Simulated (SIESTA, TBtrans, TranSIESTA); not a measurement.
# 7 atomic layers of CdS(001), S-terminated, between Au(100) leads (relaxed at zero bias, lead layers held): electron transport, part 2 of 4

Aim: how much does the transmission of 7 atomic layers of CdS(001), S-terminated, between Au(100) leads (relaxed at zero bias, lead layers held) hang on the level of theory, and what does each level cost? The current runs along the third cell vector; the first and last atoms are layers of the leads.

SIESTA 5.4.2, TranSIESTA 5.4.2 and TBtrans 5.4.2; PBE, numerical atomic orbitals (DZP), PseudoDojo norm-conserving files converted to PSML; other levels are named step by step (the session's first sound run).

So far. Step 2 (Relaxation with the leads held): The path lists 6 of the run's 7 geometries; the energy of the last one is missing from the table. From the first geometry to the last the energy changes by -0.987 eV. Step 3 (One principal layer of the lead): SIESTA lists orbital radii in bohr. The longest on the lead's atoms, 6.13 bohr, is 3.24 Å, so two such orbitals overlap up to 6.49 Å; the nearest atoms of layers two apart are 10.63 Å apart.

**4. Self-consistent junction, 0 V**

This step: PBE, numerical atomic orbitals (DZP), PseudoDojo norm-conserving files converted to PSML; open system by non-equilibrium Green functions (TranSIESTA 5.4.2).

System of this step: 7 atomic layers of CdS(001), S-terminated, between Au(100) leads as built, then relaxed. The cell holds 33 atoms: 26 Au, 4 S and 3 Cd. Its edges and angles: a = 4.170 Å, b = 4.170 Å, c = 36.710 Å, α = 90.0°, β = 90.0°, γ = 90.0°. Regions: left electrode layer, 8 atoms (8 Au); scattering region, 17 atoms (10 Au, 4 S and 3 Cd); right electrode layer, 8 atoms (8 Au). The structure's axis is c.

The scattering region is made self-consistent with the leads attached; the density comes from a contour in the complex plane, and the charge is free to flow in or out.

File DEV.fdf:

```
SystemLabel DEV
NumberOfAtoms 33
NumberOfSpecies 3
%block ChemicalSpeciesLabel
  1 79 Au
  2 16 S
  3 48 Cd
%endblock ChemicalSpeciesLabel
LatticeConstant 1.0 Ang
%block LatticeVectors
  4.170000 0.000000 0.000000
  0.000000 4.170000 0.000000
  0.000000 0.000000 36.710092
%endblock LatticeVectors
AtomicCoordinatesFormat Ang
%block AtomicCoordinatesAndAtomicSpecies
  0.000000 0.000000 1.042500 1
  2.085000 2.085000 1.042500 1
  2.085000 0.000000 3.127500 1
  0.000000 2.085000 3.127500 1
  0.000000 0.000000 5.212500 1
  2.085000 2.085000 5.212500 1
  2.085000 0.000000 7.297500 1
  0.000000 2.085000 7.297500 1
  -0.000000 -0.000000 9.306216 1
  2.085000 2.085000 9.300360 1
  2.085000 0.000000 11.227250 1
  -0.000000 2.085000 11.406106 1
  0.000000 0.000000 13.037435 2
  2.085000 0.000000 14.484714 3
  2.085000 2.085000 15.897964 2
  0.000000 2.085000 17.312181 3
  0.000000 -0.000000 18.726483 2
  2.085000 -0.000000 20.140274 3
  2.085000 2.085000 21.589938 2
  2.085000 -0.000000 23.402805 1
  -0.000000 2.085000 23.224601 1
  0.000000 -0.000000 25.337054 1
  2.085000 2.085000 25.331319 1
  2.085000 -0.000000 27.368304 1
  0.000000 2.085000 27.371021 1
  0.000000 0.000000 29.412592 1
  2.085000 2.085000 29.412592 1
  2.085000 0.000000 31.497592 1
  0.000000 2.085000 31.497592 1
  0.000000 0.000000 33.582592 1
  2.085000 2.085000 33.582592 1
  2.085000 0.000000 35.667592 1
  0.000000 2.085000 35.667592 1
%endblock AtomicCoordinatesAndAtomicSpecies
XC.Functional GGA
XC.Authors PBE
PAO.BasisSize DZP
PAO.EnergyShift 0.01 Ry
PAO.SplitNorm 0.15
Mesh.Cutoff 300 Ry
ElectronicTemperature 300 K
Spin non-polarized
MaxSCFIterations 200
SCF.MustConverge true
SCF.DM.Tolerance 0.002
SCF.H.Tolerance 0.03 eV
TS.SCF.DM.Tolerance 0.0001
TS.SCF.H.Tolerance 2.205e-04 Ry
SCF.Mixer.Method Pulay
SCF.Mixer.Weight 0.05
SCF.Mixer.History 10
WriteMullikenPop 1
%block kgrid.MonkhorstPack
  6 0 0 0.0
  0 6 0 0.0
  0 0 2 0.0
%endblock kgrid.MonkhorstPack
%block TS.Elecs
  Left
  Right
%endblock TS.Elecs
%block TS.Elec.Left
  HS ELEC.TSHS
  DM-init bulk
  chemical-potential Left
  semi-inf-direction -A3
  electrode-position 1
  bulk true
  Eta 0.0001 eV
  Out-of-core true
  tbt.Out-of-core false
%endblock TS.Elec.Left
%block TS.Elec.Right
  HS ELEC.TSHS
  DM-init bulk
  chemical-potential Right
  semi-inf-direction +A3
  electrode-position end -1
  bulk true
  Eta 0.0001 eV
  Out-of-core true
  tbt.Out-of-core false
%endblock TS.Elec.Right
%block TS.ChemPots
  Left
  Right
%endblock TS.ChemPots
%block TS.ChemPot.Left
  mu V/2
  contour.eq
    begin
      C-Left
      T-Left
    end
%endblock TS.ChemPot.Left
%block TS.Contour.C-Left
  part circle
  from -130.0 eV + V/2 to -10 kT + V/2
  points 40
  method g-legendre
%endblock TS.Contour.C-Left
%block TS.Contour.T-Left
  part tail
  from prev to inf
  points 10
  method g-fermi
%endblock TS.Contour.T-Left
%block TS.ChemPot.Right
  mu -V/2
  contour.eq
    begin
      C-Right
      T-Right
    end
%endblock TS.ChemPot.Right
%block TS.Contour.C-Right
  part circle
  from -130.0 eV - V/2 to -10 kT - V/2
  points 40
  method g-legendre
%endblock TS.Contour.C-Right
%block TS.Contour.T-Right
  part tail
  from prev to inf
  points 10
  method g-fermi
%endblock TS.Contour.T-Right
TS.Elecs.Neglect.Principal true
TS.Contours.Eq.Pole 2.5 eV
%block TS.Contours.nEq
  neq
%endblock TS.Contours.nEq
%block TS.Contour.nEq.neq
  part line
  from -|V|/2 - 5 kT to |V|/2 + 5 kT
  delta 0.02 eV
  method mid-rule
%endblock TS.Contour.nEq.neq
Diag.ParallelOverK true
SaveElectrostaticPotential true
DM.UseSaveDM true
SolutionMethod transiesta
TS.Voltage 0 eV
TS.SCF.dQ.Converge false
TS.Contours.nEq.Eta 0.005 eV
```

Run with:

```
$ OMP_NUM_THREADS=1 mpirun -n 4 siesta DEV.fdf > dzp.scf0.out
```

Output:

```text
[set-up: chosen lines alone; mixer, timer, moment and ruler lines and repeats of a warning are left out throughout]
                           *  WELCOME TO SIESTA  *
reinit: Reading from file DEV.fdf
reinit: System Label: DEV
Semicore shell(s) with  8 electrons included in the valence for Au
Semicore shell(s) with  8 electrons included in the valence for Cd
# WARNING: This information might be incomplete!
siesta: System type = bulk
initatomlists: Number of atoms, orbitals, and projectors:     33   603   776
redata: Spin configuration                          = none
redata: Mesh Cutoff                                 =   300.0000 Ry
redata: Max. number of SCF Iter                     =      200
Total number of electrons:   578.000000
siesta: k-grid: Number of k-points = 46
Electrode: Left has very few k-points in the semi-infinite direction, at least 20 is recommended.
ts: Voltage                                         =    0.0000 Volts
ts: Electronic temperature                          =  300.000000 K
ts: Solution method                                 =    BTD
ts:           >> Electrodes <<
ts: >> Left
ts:   Semi-infinite direction for electrode         = negative wrt. E3
ts:   Chemical shift                                =    0.000000 eV
ts:   Electronic temperature                        =  300.000000 K
ts:   Bulk H, S in electrode region                 =    T
ts: >> Right
ts:   Semi-infinite direction for electrode         = positive wrt. E3
ts:   Chemical shift                                =    0.000000 eV
ts:   Electronic temperature                        =  300.000000 K
ts:   Bulk H, S in electrode region                 =    T
ts:            >> Residual contour <<
ts:    Number of poles                              =   16
ts:          >> Equilibrium contour <<
 Left principal cell is perfect!
 Right principal cell is perfect!
Attempting to read DM, EDM from TSDE file... Failed...
Attempting to read DM from file... Failed...
transiesta: Initialization run using siesta
InitMesh: MESH = 48 x 48 x 384 = 884736
InitMesh: Mesh cutoff (required, used) =   300.000   302.408 Ry
[...]
iscf     Eharris(eV)        E_KS(eV)     FreeEng(eV)     dDmax    Ef(eV) dHmax(eV)
   scf:    1  -119252.419266  -119958.550569  -119958.567623  1.792004  0.267898183.481413
   scf:    2  -105533.224620  -115899.908987  -115899.969212  4.098585  3.888377762.157646
   scf:    3  -120570.262645  -120248.909892  -120248.931669  4.181433  0.203371 35.749367
   scf:    4  -120225.609869  -120251.410188  -120251.430822  0.208119  0.115662 53.981046
   scf:    5  -120274.745388  -120271.457089  -120271.478473  0.094996  0.045859 35.282218
   scf:    6  -120285.746646  -120279.164973  -120279.183653  0.073029 -0.163473 43.549953
   scf:    7  -120321.844417  -120311.342528  -120311.365758  0.427788 -1.717716 48.597537
   scf:    8  -120334.530325  -120325.919553  -120325.942513  0.107498 -1.988642 19.755650
   scf:    9  -120326.285169  -120328.497164  -120328.521308  0.079765 -2.256536  7.143549
   scf:   10  -120328.016790  -120328.297065  -120328.322212  0.020429 -2.258576  9.407255
   scf:   11  -120328.937364  -120328.921100  -120328.945921  0.031652 -2.238579  0.471041
   scf:   12  -120328.866430  -120328.905613  -120328.930331  0.008797 -2.243680  1.868429
   scf:   13  -120328.904201  -120328.927474  -120328.952375  0.007000 -2.261017  0.680041
   scf:   14  -120328.931933  -120328.932118  -120328.957023  0.003451 -2.264308  0.127506
   scf:   15  -120328.923330  -120328.929479  -120328.954386  0.005324 -2.273168  0.749635
   scf:   16  -120328.928653  -120328.933008  -120328.958002  0.002695 -2.276186  0.298477
   scf:   17  -120328.933834  -120328.933447  -120328.958464  0.001273 -2.279435  0.240207
   scf:   18  -120328.934249  -120328.934099  -120328.959104  0.001409 -2.282039  0.034905
   scf:   19  -120328.934420  -120328.934274  -120328.959311  0.001187 -2.288498  0.016548
SCF Convergence by DM+H criterion
max |DM_out - DM_in|         :     0.0011865252
max |H_out - H_in|      (eV) :     0.0165484412
SCF cycle converged after 19 iterations
[...]
*  WELCOME TO TRANSIESTA  *
[...]
transiesta: Initializing bulk DM in electrodes.
[...]
transiesta: Charge distribution, target =    578.00000
Total charge                  [Q]  :    578.01626
Device                        [D]  :    272.86834
Left                          [E1] :   150.85302
Left                 / device [C1] :     1.14272
Right                         [E2] :   150.85302
Right                / device [C2] :     1.15217
Other                         [O]  :      1.14698
Excess charge                [dQ]  :  1.62561E-02
ts-q:         D        E1        C1        E2        C2         dQ
ts-q:   273.325   150.853     1.488   150.853     1.415  0.108E+01
[...]
iscf     Eharris(eV)        E_KS(eV)     FreeEng(eV)     dDmax    Ef(eV) dHmax(eV)
ts-scf:    1  -139885.683585  -139882.575829  -139882.575829  0.253971 -2.288498 12.783582
ts-q:   272.834   150.853     1.100   150.853     1.316  0.104E+00
ts-scf:    2  -139832.134605  -139865.853035  -139865.853035  0.389470 -2.288498 19.196807
[... further lines left out ...]
ts-q:   272.786   150.853     1.011   150.853     1.100 -0.250E+00
ts-scf:   10  -139863.121146  -139869.465459  -139869.465459  0.076309 -2.288498  5.487009
ts-q:   272.809   150.853     1.070   150.853     1.122 -0.146E+00
ts-scf:   11  -139873.200759  -139871.356072  -139871.356072  0.017091 -2.288498  3.511426
ts-q:   272.835   150.853     1.141   150.853     1.166 -0.549E-02
ts-scf:   12  -139875.987326  -139873.705490  -139873.705490  0.024373 -2.288498  1.421687
ts-q:   272.849   150.853     1.166   150.853     1.172  0.400E-01
ts-scf:   13  -139875.021531  -139874.370640  -139874.370640  0.012519 -2.288498  0.218086
ts-q:   272.853   150.853     1.168   150.853     1.173  0.461E-01
ts-scf:   14  -139874.482468  -139874.425906  -139874.425906  0.001173 -2.288498  0.121766
ts-q:   272.853   150.853     1.169   150.853     1.173  0.478E-01
ts-scf:   15  -139874.471320  -139874.448424  -139874.448424  0.000455 -2.288498  0.078129
ts-q:   272.855   150.853     1.170   150.853     1.173  0.509E-01
ts-scf:   16  -139874.532889  -139874.490340  -139874.490340  0.000782 -2.288498  0.010132
ts-q:   272.856   150.853     1.171   150.853     1.173  0.535E-01
ts-scf:   17  -139874.551538  -139874.520674  -139874.520674  0.000720 -2.288498  0.047553
ts-q:   272.855   150.853     1.170   150.853     1.173  0.518E-01
ts-scf:   18  -139874.469288  -139874.495189  -139874.495189  0.000390 -2.288498  0.009710
ts-q:   272.855   150.853     1.170   150.853     1.173  0.506E-01
ts-scf:   19  -139874.458616  -139874.477049  -139874.477049  0.000278 -2.288498  0.019745
ts-q:   272.855   150.853     1.170   150.853     1.173  0.515E-01
ts-scf:   20  -139874.499880  -139874.488366  -139874.488366  0.000255 -2.288498  0.002329
ts-q:   272.855   150.853     1.170   150.853     1.173  0.513E-01
ts-scf:   21  -139874.482271  -139874.485334  -139874.485334  0.000019 -2.288498  0.001228
SCF Convergence by DM+H criterion
max |DM_out - DM_in|         :     0.0000194056
max |H_out - H_in|      (eV) :     0.0012283874
     Q(TS) - Q(dev)          :     0.0513185746
SCF cycle converged after 21 iterations
[...]
siesta: E_KS(eV) =          -120328.8611
[...]
Max    2.178931    constrained
[...]
Max    2.178931    constrained
[...]
transiesta: Charge distribution, target =    578.00000
Total charge                  [Q]  :    578.05132
Device                        [D]  :    272.85543
Left                          [E1] :   150.85302
Left                 / device [C1] :     1.16995
Right                         [E2] :   150.85302
Right                / device [C2] :     1.17292
Other                         [O]  :      1.14698
Excess charge                [dQ]  :  5.13186E-02
[...]
siesta: Final energy (eV):
siesta:  Band Struct. =  -18966.380166
siesta:       Kinetic =   35505.491569
siesta:       Hartree =  101198.963316
siesta:         Edftu =       0.000000
siesta:       Eso     =       0.000000
siesta:    Ext. field =       0.000000
siesta:         Exch. =  -19534.411504
siesta:         Corr. =   -1210.399320
siesta:     Bulk bias =       0.000000
siesta:   Exch.-corr. =  -20744.810823
siesta:  Ion-electron = -241595.651794
siesta:       Ion-ion =    5307.146652
siesta:       Ekinion =       0.000000
siesta: D3 dispersion =       0.000000
siesta:         Total = -120328.861080
ts:         E-dN  =       0.000000
ts:     Band Stru =   -8777.718145
ts:       Kinetic =   17038.803016
ts:      Ion-elec = -242674.587495
ts:         Total = -139874.485334
siesta:         Fermi =      -2.288498
[...]
WARNING: BASIS_ENTHALPY and BASIS_HARRIS_ENTHALPY files are deprecated. They will be removed in future releases.
[...]
Job completed
Job completed
```

It took 7.6 min on 4 MPI ranks of Arm Neoverse V1, shared host; peak memory 1.2 GiB.

This step gave:

| Quantity | Value |
| --- | --- |
| orbitals | 603 |
| excess charge of the open region | 0.0513 e |

The open region is not held to a fixed charge; it ends 0.051 electron over neutrality, which can shift levels.

**5. T(E) at 0 V**

This step: PBE, numerical atomic orbitals (DZP), PseudoDojo norm-conserving files converted to PSML; open system by non-equilibrium Green functions (TBtrans 5.4.2).

With the Hamiltonian fixed, the transmission follows on an energy grid along the real axis; no further self-consistency is needed.

File TBT.fdf:

```
TS.Voltage 0 eV
%block TBT.k
  12 0 0 0.0
  0 12 0 0.0
  0 0 1 0.0
%endblock TBT.k
%block TBT.Contour.line
  from -0.62 eV to 0.62 eV
  delta 0.04 eV
  method mid-rule
%endblock TBT.Contour.line
TBT.T.Bulk true
TBT.DOS.Gf true
TBT.T.Eig 0
TBT.Elecs.Eta 0.0001 eV
%include DEV.fdf
```

Run with:

```
$ OMP_NUM_THREADS=1 mpirun -n 4 tbtrans TBT.fdf > dzp.tbt0.out
```

Output:

```text
[set-up: chosen lines alone; mixer, timer, moment and ruler lines and repeats of a warning are left out throughout]
                           *  WELCOME TO TBtrans  *
reinit: Reading from file TBT.fdf
reinit: System Label: DEV
tbt: Number of transport k-points = 74
tbt: Electronic temperature (reference)             =  300.0000 K
tbt: No applied bias
tbt:           >> Electrodes <<
tbt: >> Left
tbt:   Chemical shift                               =    0.000000 eV
tbt:   Electronic temperature                       =  300.000000 K
tbt:   Electrode self-energy imaginary Eta          =  0.1000E-03 eV
tbt: >> Right
tbt:   Chemical shift                               =    0.000000 eV
tbt:   Electronic temperature                       =  300.000000 K
tbt:   Electrode self-energy imaginary Eta          =  0.1000E-03 eV
ts:              >> TBtrans contour <<
 Left principal cell is perfect!
 Right principal cell is perfect!
Region (17): [A]-device
  [ 9 -- 25 ]
  [ 1 -- 8 ]
  [ 9 -- 14 ]
  [ 26 -- 33 ]
  [ 19 -- 25 ]
Region (4): [TRI] device region
tbt: [memory] sum of electrode and sparse: 9.026 MB
tbt: Estimated file size of DEV.TBT.nc: 5.312 MB
[...]
Currents (ensure entire Fermi function window):
Left -> Right, V [V] / I [A]:  0.00000     V /  0.00000     A
Left -> Right, V [V] / P [W]:  0.00000     V /  0.00000     W
```

It took 3.9 min on 4 MPI ranks; peak memory 0.21 GiB.

This step gave:

| Item | Value |
| --- | --- |
| transmission at the Fermi level | 0.01883 |
| open channels of the lead | 1.923 |
| conductance | 0.01886 G₀ |
| conductance per area | 8.40e12 S/m² |
| thermopower | -3.901 μV/K |

One spin. The transmission by energy, zero at the Fermi level:

| energy (eV) | transmission |
| --- | --- |
| -0.600 | 0.0244 |
| -0.560 | 0.0258 |
| -0.480 | 0.0203 |
| -0.440 | 0.0191 |
| -0.360 | 0.0182 |
| -0.320 | 0.0179 |
| -0.240 | 0.0176 |
| -0.200 | 0.0176 |
| -0.160 | 0.0176 |
| -0.080 | 0.0181 |
| -0.040 | 0.0185 |
| 0.000 | 0.0188 |
| 0.040 | 0.0192 |
| 0.080 | 0.0197 |
| 0.160 | 0.0208 |
| 0.200 | 0.0215 |
| 0.240 | 0.0222 |
| 0.320 | 0.0238 |
| 0.360 | 0.0248 |
| 0.440 | 0.0269 |
| 0.480 | 0.0281 |
| 0.560 | 0.0308 |
| 0.600 | 0.0324 |

At the mean Fermi level; k in fractions of b1, b2. Transmission by k, the first 40 of 74 rows:

| k1 | k2 | weight | t |
| --- | --- | --- | --- |
| -0.4167 | 0 | 0.01389 | 0.05014 |
| -0.3333 | 0 | 0.01389 | 0.03808 |
| -0.25 | 0 | 0.01389 | 0.04395 |
| -0.1667 | 0 | 0.01389 | 0.06411 |
| -0.08333 | 0 | 0.01389 | 0.147 |
| 0 | 0 | 0.006944 | 0.3085 |
| 0.5 | 0 | 0.006944 | 0.05327 |
| -0.4167 | 0.08333 | 0.01389 | 0.02264 |
| -0.3333 | 0.08333 | 0.01389 | 0.0184 |
| -0.25 | 0.08333 | 0.01389 | 0.0172 |
| -0.1667 | 0.08333 | 0.01389 | 0.01008 |
| -0.08333 | 0.08333 | 0.01389 | 0.05422 |
| 0 | 0.08333 | 0.01389 | 0.1456 |
| 0.08333 | 0.08333 | 0.01389 | 0.05422 |
| 0.1667 | 0.08333 | 0.01389 | 0.01008 |
| 0.25 | 0.08333 | 0.01389 | 0.0172 |
| 0.3333 | 0.08333 | 0.01389 | 0.0184 |
| 0.4167 | 0.08333 | 0.01389 | 0.02264 |
| 0.5 | 0.08333 | 0.01389 | 0.02254 |
| -0.4167 | 0.1667 | 0.01389 | 0.002052 |
| -0.3333 | 0.1667 | 0.01389 | 0.001936 |
| -0.25 | 0.1667 | 0.01389 | 0.001133 |
| -0.1667 | 0.1667 | 0.01389 | 1.90e-4 |
| -0.08333 | 0.1667 | 0.01389 | 0.01184 |
| 0 | 0.1667 | 0.01389 | 0.07349 |
| 0.08333 | 0.1667 | 0.01389 | 0.01184 |
| 0.1667 | 0.1667 | 0.01389 | 1.90e-4 |
| 0.25 | 0.1667 | 0.01389 | 0.001133 |
| 0.3333 | 0.1667 | 0.01389 | 0.001936 |
| 0.4167 | 0.1667 | 0.01389 | 0.002052 |
| 0.5 | 0.1667 | 0.01389 | 0.001678 |
| -0.4167 | 0.25 | 0.01389 | 3.70e-4 |
| -0.3333 | 0.25 | 0.01389 | 3.82e-4 |
| -0.25 | 0.25 | 0.01389 | 1.42e-4 |
| -0.1667 | 0.25 | 0.01389 | 0.00125 |
| -0.08333 | 0.25 | 0.01389 | 0.01581 |
| 0 | 0.25 | 0.01389 | 0.04043 |
| 0.08333 | 0.25 | 0.01389 | 0.01581 |
| 0.1667 | 0.25 | 0.01389 | 0.00125 |
| 0.25 | 0.25 | 0.01389 | 1.42e-4 |

Mulliken DOS an atom, one spin over height of the atomic layer and energy from the Fermi level.

Ten even steps from '_' (0.011 states/eV) to '@' (0.440 states/eV), each cell a mean:
```
::::..__________..::::--
::::..__________..::::--
::::..__________..::::--
--::..__________..::--==
::::..__________..::--==
::::..__________..::::--
::::::__________::::::::
::::::__________::::::::
::::::__________::::::::
::::::__________::::::--
==--::__________::::::--
--::::__________::::::--
::::::__________::::::--
::::::__________::::::::
::::::__________::::----
::::::__________::----==
::::::__________::::::::
::::::__________::::--::
::::::__________::::::::
::----__________--::::::
::==%%__________++--::::
--++@@__________@@++::::
```
Columns: height of the atomic layer (Å) from 9.30 to 27.4 (not evenly spaced); rows upwards: energy from the Fermi level (eV) from -0.6 to 0.6.

One spin. Table of open channels of the lead by energy, zero at the Fermi level:

| energy (eV) | open channels of the lead |
| --- | --- |
| -0.600 | 1.70 |
| -0.560 | 1.70 |
| -0.480 | 1.76 |
| -0.440 | 1.78 |
| -0.360 | 1.78 |
| -0.320 | 1.76 |
| -0.240 | 1.81 |
| -0.200 | 1.81 |
| -0.160 | 1.81 |
| -0.080 | 1.92 |
| -0.040 | 1.92 |
| 0.000 | 1.92 |
| 0.040 | 1.92 |
| 0.080 | 1.87 |
| 0.160 | 1.92 |
| 0.200 | 1.92 |
| 0.240 | 1.92 |
| 0.320 | 1.98 |
| 0.360 | 1.98 |
| 0.440 | 1.98 |
| 0.480 | 1.92 |
| 0.560 | 1.98 |
| 0.600 | 1.98 |

One spin; device region. The density of states, device by energy, zero at the Fermi level; read off at these points:

| energy (eV) | density of states, device (states/eV) |
| --- | --- |
| -0.600 | 2.86 |
| -0.560 | 2.82 |
| -0.520 | 2.01 |
| -0.480 | 1.76 |
| -0.440 | 1.70 |
| -0.400 | 1.68 |
| -0.360 | 1.73 |
| -0.320 | 1.55 |
| -0.280 | 1.71 |
| -0.240 | 1.99 |
| -0.200 | 1.68 |
| -0.160 | 1.63 |
| -0.120 | 1.64 |
| -0.080 | 1.67 |
| -0.040 | 1.70 |
| 0.000 | 1.75 |
| 0.040 | 1.95 |
| 0.080 | 1.56 |
| 0.120 | 1.54 |
| 0.160 | 1.54 |
| 0.200 | 1.55 |
| 0.240 | 1.56 |
| 0.280 | 1.56 |
| 0.320 | 1.67 |
| 0.360 | 1.75 |
| 0.400 | 1.78 |
| 0.440 | 1.80 |
| 0.480 | 1.57 |
| 0.520 | 1.55 |
| 0.560 | 1.59 |
| 0.600 | 1.59 |

The conductance is 0.0189 G0. The thermopower is negative, since T(E) rises through the Fermi level. By hand: With G0 = 2e²/h = 77.48 µS, G = 0.0189 × 77.48 µS = 1.46 µS, a resistance of 684 kΩ a cell. Mott's formula S = −(π²k²T/3e) d ln T/dE has the factor 7.33 µV/K × eV at 300 K; T(−0.05 eV) = 0.01837 and T(+0.05 eV) = 0.01936 give a slope of 0.526 per eV and S ≈ -3.85 µV/K, against -3.90 from the full integral. Per area that is a resistance of 0.119 Ω µm². The largest transmission lies at normal incidence, 0.31.

(Part 2 of 4 ends here.)

[Logs are printed without paths, hosts, clocks, repeated set-up lines and the standing remarks that a program may print on its own settings, such as how far it seeks lower states.]

[Hosts, paths, dates, database ids (printed as entryN), source tags and the programs' standing remarks are cut or masked in the printed files.]

[The hand estimate by Mott's formula is printed only where it lies within 25 % of the full integral.]
